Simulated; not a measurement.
# 1T-CoBrI bilayer (AA) in a perpendicular field, part 2 of 3

Aim: how the 1T-CoBrI bilayer (AA) screens a field along its normal, and what the field does to its bands. A positive field points along +c.

Plane-wave DFT, PBE-D4, built-in PAW (the session's first sound run).

So far. Step 2 (Relaxation): The lattice constant a goes from 3.680 to 3.711 Å.

In doubt: warnings of the run leave room for a lower electronic state, so energies may not be the lowest and differences between runs may mislead.

## Step 3: Single point, field 0

A sawtooth potential applies the field, turning back in the middle of the vacuum. With the dipole correction the typed value is the field outside the slab. The induced dipole is small, so the SCF threshold is tight.

The cell differs from the one that the last finished run ended in (c 48.175 → 26.933 Å).

File input.yaml:

```yaml
crystal:
  lattice:
    - [3.710694433, 0.0, 0.0]
    - [-1.8553472165, 3.2135556447, 0.0]
    - [0.0, 0.0, 26.9331457164]
  atoms:
    - { symbol: I, position: [0.6666666667, 0.3333333333, 0.3341607436], spin: -0.01 }
    - { symbol: Co, position: [0.0, 0.0, 0.3888037831], spin: 0.98 }
    - { symbol: Br, position: [0.3333333333, 0.6666666667, 0.4386598055], spin: 0.03 }
    - { symbol: I, position: [0.6666666667, 0.3333333333, 0.5619416986], spin: 0.01 }
    - { symbol: Co, position: [0.0, 0.0, 0.6159531771], spin: -0.88 }
    - { symbol: Br, position: [0.3333333333, 0.6666666667, 0.6658392564], spin: -0.02 }
magnetization:
  spin_polarized: true
kpoints:
  mp_grid: { grid: [18, 18, 1] }
  band_path:
    path: [[0, 0, 0], [0.5, 0, 0], [0.33333333, 0.33333333, 0], [0, 0, 0]]
    npoints: 16
hamiltonian:
  xc: pbe
  dispersion: d4
scf:
  occupations: { method: fermi_dirac, width: 0.05 }
  convergence: { dr2_threshold: 1.0e-10 }
efield:
  axis: 3
  dipole_correction: true
  ramp_position: 0.97
  ramp_width: 0.06
  amplitude: 0
output:
  dos: { projected: true, e_range: [-6, 5] }
  bader: true
  write_potential: true
  write_density: true
  volumetric_format: npy
  elf: true
```

Started as:

```console
$ dft run input.yaml --threads 4 --pin off --max-ram 12288MiB --backend cpu --events-out ev --progress --plain --runs-dir out
```

Numbers of over 12 decimals in the logs are rounded to 6 here.

What it wrote:

```text
[...]
Crystal: 6 atoms, lattice volume = 321.165 Å³
Basis set: ecut = 420 eV, 6331 PW (Γ)
Bands: 51, of which v1, the nominal top of the filled ones, is band 41 counted from 1 (40 counted from 0)
Symmetry: 6 space group operations
k-points: 37 of 324 (time reversal used)
[...]
Starting moments: Σ|m| = 1.93 μB on 6 of 6 sites
[...]
SCF iter   1: F=—  HF=-30842.352739 eV  |F-HF|=—  |Δ(HF+E_count)|=         —  Δρ=3.22e-2 (↑3.22e-2 ↓1.89e-2)  dr2=4.29e0  dr2_m=1.01e0  M=0.813 μB ∫|m|=2.626 μB  β_m=0.30  ethr=3.10e-3  p=-0.000 e·Å  D=-1.22e-6 V/Å  ΔV_dip=0.00 eV  dr2_dipole=5.93e-3  V_vac-E_F(+/−)=5.04/5.04 eV  ⟨swp⟩=12.5  Hψ=20469  notcnv=0  defer=44
[...]
efield: sawtooth ramp at fractional position 0.9700 (set: `efield.ramp_position`, or a place that a band, a saddle search or an elastic batch's reference lends), width 0.0600; the density the first Hamiltonian is built on has a dipole p = -0.000 e·Å; the dipole correction subtracts the counter field D = -1.22e-6 V/Å, which shifts the + side's vacuum level by +0.00 eV against the − side's; the planar-averaged density in the ramp window peaks in size at 3.0e-6 e/Å³
[...]
SCF iter   2: F=—  HF=-30844.540970 eV  |F-HF|=—  |Δ(HF+E_count)|=    2.19e0  Δρ=2.73e-2 (↑2.73e-2 ↓1.92e-2)  dr2=1.25e0  dr2_m=1.31e0  M=1.206 μB ∫|m|=3.002 μB  β_m=0.65  ethr=3.10e-3  p=-0.004 e·Å  D=-2.51e-3 V/Å  ΔV_dip=0.07 eV  dr2_dipole=2.59e-3  V_vac-E_F(+/−)=4.88/4.82 eV  ⟨swp⟩=3.0  Hψ=5732  notcnv=0  defer=190
density mixer auto → msr1: a metal under ldos (density of states about μ 1.82 of a free-electron gas's, 72 screened modes)
SCF iter   3: F=—  HF=-30846.797300 eV  |F-HF|=—  |Δ(HF+E_count)|=    2.26e0  Δρ=3.21e-3 (↑3.21e-3 ↓3.09e-3)  dr2=7.24e-2  dr2_m=1.21e-2  M=1.317 μB ∫|m|=3.189 μB  β_m=0.67  ethr=1.52e-3  p=-0.014 e·Å  D=-7.68e-3 V/Å  ΔV_dip=0.21 eV  dr2_dipole=1.06e-2  V_vac-E_F(+/−)=4.85/4.64 eV  ⟨swp⟩=4.1  Hψ=6493  notcnv=0  defer=190
[...]
SCF iter  22: F=-30846.926671 eV  HF=-30846.926671 eV  |F-HF|=1.09e-11  |Δ(HF+E_count)|=  6.91e-11  Δρ=1.96e-8 (↑1.39e-8 ↓1.96e-8)  dr2=8.40e-12  dr2_m=3.12e-13  M=0.113 μB ∫|m|=2.170 μB  ethr=1.00e-12  p=-0.045 e·Å  D=-2.56e-2 V/Å  ΔV_dip=0.69 eV  dr2_dipole=2.80e-12  V_vac-E_F(+/−)=5.18/4.49 eV  ⟨swp⟩=13.8  Hψ=14679  notcnv=0
SCF 1 converged in 22 iterations: F = -30846.926671 eV  dr2 = 8.40e-12
[...]
WARN: an SCF from ferrimagnetic starting moments (-0.01, -0.98, 0.03, 0.01, -0.88, -0.02 Bohr magnetons, atom by atom) was not made, by what the run has read of turns of its moments that order reads lower: the deck asks for what bars it, or types moments that do (magnetization.spin_polarized, in the input reference, names some of the keys), or the run goes by scf.lower_state_search: light, the default, which as a rule tries one only behind a close that has lost an order of both signs, or on which an open d or half-filled 4f shell of a PAW file has lost a moment that was set nearer to Hund's than to what is left; [rest of the remark cut]
[...]
NSCF: frozen V_eff on 49 k-points
efield: sawtooth ramp at fractional position 0.9700 (kept from the solve that this one continues, or follows in the run), width 0.0600; the density the first Hamiltonian is built on has a dipole p = -0.045 e·Å; the dipole correction subtracts the counter field D = -2.56e-2 V/Å, which shifts the + side's vacuum level by +0.69 eV against the − side's; the planar-averaged density in the ramp window peaks in size at 2.4e-6 e/Å³
SCF converged after 22 iterations
Magnetization: 0.1131 μB (41.0566 up, 40.9434 down)
Absolute magnetization: 2.1704 μB (∫|ρ↑−ρ↓|, with the PAW one-centre terms)
[...]
Per-site moments (μB) at R_I (Å): [(-0.00688906, 1.072157), (0.980546, 1.042965), (0.030060, 1.042965), (0.00658452, 1.068200), (-0.879958, 1.043142), (-0.024660, 1.043142)]
Free energy (F): -30846.926671 eV
[...]
Internal energy: -30846.873854 eV  (E = F + TS)
E sigma→0 (E₀):  -30846.900262 eV
Entropy (-TS):   -0.052817 eV (-8.803 meV/atom)
Fermi energy:    1.353775 eV
Dipole field:    D = -0.025636 V/Å  (p = -0.045501 e·Å, saw-weighted, corrected)
Work function:   Φ+ = 5.1782 eV   Φ− = 4.4878 eV
Levels:          The Fermi level and band energies are counted from a zero that moves with the ramp; work functions are not
[...]
--- Band table (eV; the first three rows and the last of 74) ---
  k-point 0 ↑: bands = [... 37 lower, 0.4664, 0.4664, 0.7491, 1.9444, 1.9444, 2.7910, 2.7910, 4.7760, ... 6 higher]
  k-point 1 ↑: bands = [... 37 lower, 0.5091, 0.5419, 0.8119, 1.7988, 1.9092, 2.6689, 2.7667, 4.8851, ... 6 higher]
  k-point 2 ↑: bands = [... 37 lower, 0.5490, 0.6744, 0.9217, 1.4727, 1.8196, 2.4169, 2.7078, 5.1445, ... 6 higher]
  k-point 36 ↓: bands = [... 37 lower, 0.6872, 0.8975, 0.9463, 1.0643, 1.3039, 2.2091, 2.5961, 5.5935, ... 6 higher]
--- Bader charges: 6 sites ---
  site symbol  charge [e]  shift [e]    m [muB]
     0      I     -0.1865     0.0049     0.0192
     1     Co      0.5666     0.0091     0.9807
     2     Br     -0.4233     0.0042     0.0469
     3      I     -0.1351     0.0050    -0.0095
     4     Co      0.5671     0.0092    -0.8797
     5     Br     -0.3888     0.0042    -0.0446
  estimated error of the sums over rays = 3.4e-4 e
```

Elapsed: 2.1 min, on 4 threads of Arm Neoverse V1, shared host; peak memory 1.6 GiB.

The column dr2 measures how far the density is from self-consistency, as an energy; F and HF (Harris–Foulkes) agree once it is small.

This step gave:

```
energy at zero smearing        : -30846.9003 eV
total moment                   : 0.1131 μB
site moments                   : -0.006889, 0.9805, 0.03006, 0.006585, -0.8800, -0.02466 μB
work function, upper face      : 5.178 eV
work function, lower face      : 4.488 eV
dipole along the normal        : -0.04550 e·Å
step between the vacuum levels : 0.6905 eV
```

Running mean over a fixed 2.7 Å (it still follows the layers) of the planar mean; the ramp of the sawtooth is left out. Table of electron's electrostatic potential energy less the Fermi level by z:

z (Å), electron's electrostatic potential energy less the Fermi level (eV) and a bar from the least value:
```
        4       4.49 ############################
        5       4.48 ############################
        6       4.42 ############################
        7       3.33 ##########################
        8       0.31 ##################
        9      -3.46 ##########
       10      -5.73 ####
       11      -7.42 
       12      -4.05 ########
       13      -0.45 #################
       14       0.51 ###################
       15      -2.99 ###########
       16      -5.68 ####
       17      -7.47 
       18      -4.46 #######
       19       0.01 ##################
       20       4.61 #############################
       21       5.15 ##############################
       22       5.18 ##############################
       23       5.18 ##############################
```

The density of states has structure finer than the step of the table below, so its rows give means over 0.25 eV, whole bins alone (the curve runs from -6 to 1.99 eV). Peaks (eV: height): total -5.090: 14.0, -3.850: 21.1, -3.410: 15.5, -0.840: 24.3, -0.760: 19.8, -0.510: 14.6, -0.380: 19.0; up -3.850: 13.0, -3.410: 10.1, -0.900: 13.6, -0.840: 17.7, -0.760: 14.8, -0.510: 13.7, -0.460: 12.4; down -3.850: 8.09, -1.090: 8.68, -0.950: 8.51, -0.870: 9.76, -0.430: 13.9, -0.290: 9.89, 1.310: 8.86.

Table of density of states by energy, zero at the Fermi level; means over each step; values in states/eV a cell:

```tsv
energy (eV)	total	up	down
-5.75	4.17	2.08	2.09
-5.50	4.27	2.17	2.11
-5.25	8.49	4.29	4.19
-5.00	5.29	2.58	2.71
-4.75	2.51	1.25	1.26
-4.50	2.41	1.21	1.19
-4.25	4.61	2.35	2.26
-4.00	7.77	3.99	3.78
-3.75	10.8	5.48	5.29
-3.50	9.90	5.09	4.81
-3.25	6.78	3.68	3.10
-3.00	6.96	3.26	3.69
-2.75	5.62	2.77	2.84
-2.50	4.48	2.19	2.30
-2.25	3.29	1.66	1.64
-2.00	2.11	1.10	1.01
-1.75	1.41	0.679	0.731
-1.50	2.06	0.791	1.27
-1.25	6.66	3.53	3.12
-1.00	12.6	6.37	6.19
-0.75	11.4	6.08	5.28
-0.50	11.8	8.00	3.83
-0.25	7.77	2.54	5.22
0.00	6.37	3.21	3.16
0.25	3.64	1.67	1.97
0.50	0.738	0.369	0.369
0.75	2.18	1.80	0.378
1.00	5.13	2.41	2.73
1.25	8.14	3.72	4.42
1.50	0.585	0.123	0.463
1.75	0	0	0
```

Projected DOS per atom over height of the atomic layer and energy from the Fermi level. Layers: I Co Br I Co Br from below.

Ten even steps from '0' (0.0 states/eV) to '9' (5.7 states/eV), each cell a mean:
```
000000
020000
030140
000020
000000
130120
090070
080090
060070
020030
000000
100100
201101
311211
212212
213214
113113
101001
000001
202202
102201
101100
```
Columns: height of the atomic layer (Å) from 9 to 17.9 (not evenly spaced); rows upwards: energy from the Fermi level (eV) from -5.96 to 1.96.

Projected DOS per atom, spin up over height of the atomic layer and energy from the Fermi level. Layers: I Co Br I Co Br from below.

Ten even steps from '0' (0.00 states/eV) to '9' (3.85 states/eV), each cell a mean:
```
000000
000000
000161
000020
010000
131000
020080
050090
090010
030000
000000
000100
101101
101201
211112
111113
123001
001001
000000
101102
102101
100100
```
Columns: height of the atomic layer (Å) from 9 to 17.9 (not evenly spaced); rows upwards: energy from the Fermi level (eV) from -5.96 to 1.96.

Projected DOS per atom, spin down over height of the atomic layer and energy from the Fermi level. Layers: I Co Br I Co Br from below.

Ten even steps from '0' (0.00 states/eV) to '9' (4.68 states/eV), each cell a mean:
```
000000
020000
040000
000000
000010
000131
090010
050030
000080
000030
000000
000000
101000
200100
102100
103112
001112
000000
000000
101101
001101
000100
```
Columns: height of the atomic layer (Å) from 9 to 17.9 (not evenly spaced); rows upwards: energy from the Fermi level (eV) from -5.96 to 1.96.

Deep bands are left out, so band numbers here count from the lowest band kept and differ from the log's. Electronic bands along the path, in eV, zero at the Fermi level; # counts the bands kept:

```tsv
point	up #17	up #18	up #19	up #20	down #17	down #18	down #19	down #20
Γ	-0.89	-0.60	0.59	0.59	-0.78	-0.52	0.60	0.60
halfway	-0.51	-0.42	-0.27	0.26	-0.41	-0.37	-0.19	0.27
M	-0.57	-0.54	0.11	0.27	-0.45	-0.43	0.15	0.29
halfway	-0.55	-0.49	-0.23	0.06	-0.45	-0.39	-0.20	0.10
K	-0.51	-0.49	-0.41	-0.05	-0.46	-0.41	-0.29	-0.05
halfway	-0.48	-0.40	-0.25	-0.10	-0.41	-0.34	-0.16	-0.08
Γ	-0.89	-0.60	0.59	0.59	-0.78	-0.52	0.60	0.60
```

Spin density in the ca plane at fractional y = 0.000, with atoms of Co within 0.2 Å of it.

Ten even steps from '0' (-2.5 e/Å³) to '9' (2.5 e/Å³), each cell a mean:
```
55555555555555555555775555555555555442345555
55555555555555555555555555555555555444445555
55555555555555555555555555555555555555555555
55555555555555555555555555555555555555555555
55555555555555555555555555555555555555555555
55555555555555555555555555555555555555555555
55555555555555555555555555555555555555555555
55555555555555555555555555555555555544445555
55555555555555555555665555555555555444445555
55555555555555555555995555555555555540245555
```
Columns run along c (16.0 Å, from fractional 0.12 to 0.71 of the cell), rows up along a (3.7 Å). Atoms in or near the plane, at fractional coordinates: Co at (0.39, 0.00), Co at (0.62, 0.00).

Electrostatic potential energy in the ca plane at fractional y = 0.000, with atoms of Co within 0.2 Å of it. With pseudopotentials it is smooth inside the atoms' cores, unlike the true potential.

Ten even steps from '0' (-47 eV) to '9' (6 eV), each cell a mean:
```
99999999999999999999996000389999999999850003
99999999999999999999998423689999999999974237
99999999999999999999888888899999999998888888
99999999999999999998788999998999999987889999
99999999999999999987778999988899999877789999
99999999999999999988778999988899999877789999
99999999999999999998888889999999999988888899
99999999999999999999998756899999999999986568
99999999999999999999997201489999999999861015
99999999999999999999995000279999999999840003
```
Columns run along c (16.0 Å, from fractional 0.06 to 0.66 of the cell; values clipped at the 3rd and 97th percentile), rows up along a (3.7 Å). Atoms in or near the plane, at fractional coordinates: Co at (0.39, 0.00), Co at (0.62, 0.00).

ELF in the ca plane at fractional y = 0.000, with atoms of Co within 0.2 Å of it. It is the smooth field of the valence electrons, not physical close to the nuclei.

Ten even steps from '0' (0.00) to '9' (0.96), each cell a mean:
```
00000000000000001124883110000000011259731100
00000000000000123311331121100001232123311211
00000000000013455542111355310024555321124543
00000000000135676663113677630036766531146776
00000000001246776664114777730147766631157777
00000000000246776664114677630047766631147777
00000000000124666653112566520035666521135665
00000000000001334421221233200012444212112332
00000000000000012213662111000000122136521110
00000000000000001126995210000000011369942100
```
Columns run along c (16.0 Å, from fractional 0.12 to 0.71 of the cell), rows up along a (3.7 Å). Atoms in or near the plane, at fractional coordinates: Co at (0.39, 0.00), Co at (0.62, 0.00).

The work function of the upper face is 5.18 eV.

## Step 4: Atoms held, field 0.03 V/Å

input.yaml, as its differences from that of step 3:

```diff
@@ -30,6 +30,4 @@
   ramp_width: 0.06
-  amplitude: 0
+  amplitude: 0.03
 output:
-  dos: { projected: true, e_range: [-6, 5] }
-  bader: true
   write_potential: true
@@ -37,2 +35 @@
   volumetric_format: npy
-  elf: true
```

What it wrote:

```text
[...]
Crystal: 6 atoms, lattice volume = 321.165 Å³
Basis set: ecut = 420 eV, 6331 PW (Γ)
Bands: 51, of which v1, the nominal top of the filled ones, is band 41 counted from 1 (40 counted from 0)
Symmetry: 6 space group operations
k-points: 37 of 324 (time reversal used)
[...]
Starting moments: Σ|m| = 1.93 μB on 6 of 6 sites
[...]
k-point 0 ↑: bands = [... 37 lower, 0.4614, 0.4614, 0.7447, 1.9408, 1.9408, 2.7859, 2.7859, 4.7497, ... 6 higher]
  k-point 1 ↑: bands = [... 37 lower, 0.5043, 0.5372, 0.8076, 1.7952, 1.9056, 2.6639, 2.7617, 4.8542, ... 6 higher]
  k-point 2 ↑: bands = [... 37 lower, 0.5457, 0.6698, 0.9175, 1.4690, 1.8160, 2.4119, 2.7027, 5.1020, ... 6 higher]
  k-point 36 ↓: bands = [... 37 lower, 0.6862, 0.8953, 0.9450, 1.0629, 1.3018, 2.2082, 2.5954, 5.5897, ... 6 higher]
[key lines of the parts left out:]
SCF converged after 23 iterations
Magnetization: 0.1182 μB (41.0591 up, 40.9409 down)
Free energy (F): -30846.925639 eV
Fermi energy:    1.350677 eV
Dipole field:    D = -0.013140 V/Å  (p = -0.023323 e·Å, saw-weighted, corrected)
```

The job ended after 1.8 min (4 threads; peak memory 1.6 GiB).

The dipole is -0.0233 e·Å, 0.0222 e·Å from its value without field.

## Step 5: Atoms held, field -0.03 V/Å

input.yaml, as its differences from that of step 4:

```diff
@@ -30,3 +30,3 @@
   ramp_width: 0.06
-  amplitude: 0.03
+  amplitude: -0.03
 output:
```

What it wrote:

```text
[...]
Crystal: 6 atoms, lattice volume = 321.165 Å³
Basis set: ecut = 420 eV, 6331 PW (Γ)
Bands: 51, of which v1, the nominal top of the filled ones, is band 41 counted from 1 (40 counted from 0)
Symmetry: 6 space group operations
k-points: 37 of 324 (time reversal used)
[...]
Starting moments: Σ|m| = 1.93 μB on 6 of 6 sites
[...]
k-point 0 ↑: bands = [... 37 lower, 0.4713, 0.4713, 0.7534, 1.9479, 1.9479, 2.7960, 2.7960, 4.7989, ... 6 higher]
  k-point 1 ↑: bands = [... 37 lower, 0.5138, 0.5466, 0.8161, 1.8023, 1.9127, 2.6739, 2.7717, 4.9124, ... 6 higher]
  k-point 2 ↑: bands = [... 37 lower, 0.5522, 0.6789, 0.9258, 1.4763, 1.8231, 2.4219, 2.7128, 5.1832, ... 6 higher]
  k-point 36 ↓: bands = [... 37 lower, 0.6882, 0.8997, 0.9475, 1.0657, 1.3060, 2.2100, 2.5967, 5.5971, ... 6 higher]
[key lines of the parts left out:]
SCF converged after 20 iterations
Magnetization: 0.1081 μB (41.0540 up, 40.9460 down)
Free energy (F): -30846.928368 eV
Fermi energy:    1.356800 eV
Dipole field:    D = -0.038121 V/Å  (p = -0.067661 e·Å, saw-weighted, corrected)
```

It took 1.7 min on 4 threads; peak memory 1.6 GiB; 6.7 min of CPU time.

The dipole is -0.0677 e·Å, -0.0222 e·Å from its value without field.

## Step 6: Atoms held, field 0.15 V/Å

input.yaml, as its differences from that of step 5:

```diff
@@ -28,5 +28,5 @@
   dipole_correction: true
-  ramp_position: 0.97
-  ramp_width: 0.06
-  amplitude: -0.03
+  ramp_position: 0.9592
+  ramp_width: 0.0746
+  amplitude: 0.15
 output:
```

What it wrote:

```text
[...]
Crystal: 6 atoms, lattice volume = 321.165 Å³
Basis set: ecut = 420 eV, 6331 PW (Γ)
Bands: 51, of which v1, the nominal top of the filled ones, is band 41 counted from 1 (40 counted from 0)
Symmetry: 6 space group operations
k-points: 37 of 324 (time reversal used)
[...]
Starting moments: Σ|m| = 1.93 μB on 6 of 6 sites
[...]
k-point 0 ↑: bands = [... 37 lower, 0.4515, 0.4515, 0.7371, 1.9363, 1.9363, 2.7755, 2.7755, 4.6148, ... 6 higher]
  k-point 1 ↑: bands = [... 37 lower, 0.4950, 0.5281, 0.8004, 1.7906, 1.9011, 2.6536, 2.7513, 4.6987, ... 6 higher]
  k-point 2 ↑: bands = [... 37 lower, 0.5431, 0.6614, 0.9106, 1.4642, 1.8114, 2.4018, 2.6923, 4.9018, ... 6 higher]
  k-point 36 ↓: bands = [... 37 lower, 0.6920, 0.8963, 0.9498, 1.0672, 1.3032, 2.2145, 2.6027, 5.5844, ... 6 higher]
[key lines of the parts left out:]
SCF converged after 21 iterations
Magnetization: 0.1386 μB (41.0693 up, 40.9307 down)
Free energy (F): -30846.928164 eV
Fermi energy:    1.348193 eV
Dipole field:    D = 0.036855 V/Å  (p = 0.065413 e·Å, saw-weighted, corrected)
```

Run time: 1.8 min. Hardware: 4 threads; peak memory 1.6 GiB; 7 min of CPU time.

The dipole is 0.0654 e·Å, 0.111 e·Å from its value without field.

## Step 7: Atoms held, field 0.25 V/Å

input.yaml, as its differences from that of step 6:

```diff
@@ -30,3 +30,3 @@
   ramp_width: 0.0746
-  amplitude: 0.15
+  amplitude: 0.25
 output:
```

What it wrote:

```text
[...]
Crystal: 6 atoms, lattice volume = 321.165 Å³
Basis set: ecut = 420 eV, 6331 PW (Γ)
Bands: 51, of which v1, the nominal top of the filled ones, is band 41 counted from 1 (40 counted from 0)
Symmetry: 6 space group operations
k-points: 37 of 324 (time reversal used)
[...]
Starting moments: Σ|m| = 1.93 μB on 6 of 6 sites
[...]
k-point 0 ↑: bands = [... 37 lower, 0.4388, 0.4388, 0.7264, 1.9283, 1.9283, 2.7626, 2.7626, 4.4329, ... 6 higher]
  k-point 1 ↑: bands = [... 37 lower, 0.4830, 0.5162, 0.7901, 1.7825, 1.8931, 2.6408, 2.7383, 4.5003, ... 6 higher]
  k-point 2 ↑: bands = [... 37 lower, 0.5369, 0.6501, 0.9005, 1.4559, 1.8033, 2.3890, 2.6792, 4.6729, ... 6 higher]
  k-point 36 ↓: bands = [... 37 lower, 0.6925, 0.8928, 0.9496, 1.0666, 1.3001, 2.2155, 2.6045, 5.5751, ... 6 higher]
[key lines of the parts left out:]
SCF converged after 20 iterations
Magnetization: 0.1557 μB (41.0779 up, 40.9221 down)
Free energy (F): -30846.938406 eV
Fermi energy:    1.341777 eV
Dipole field:    D = 0.078564 V/Å  (p = 0.139441 e·Å, saw-weighted, corrected)
```

The job ended after 1.8 min (4 threads; peak memory 1.6 GiB; 7 min of CPU time).

The dipole is 0.139 e·Å, 0.185 e·Å from its value without field.

(Part 2 of 3 ends here.)

[Logs are printed without paths, hosts, clocks, repeated set-up lines and the standing remarks that a program may print on its own settings, such as how far it seeks lower states.]

[Hosts, paths, dates, database ids (printed as entryN), source tags and the programs' standing remarks are cut or masked in the printed files.]

[Maps of the electrostatic potential energy from the program leave out the sawtooth potential of an applied field or a dipole correction, so their vacuum need not be flat; planar profiles and work functions include it.]

[The density of states shown here was stored with 400 of the rows of the run's finer table, so its peaks can read low, often by over a quarter, or be missed, and its means over a window can be off by a tenth or more.]
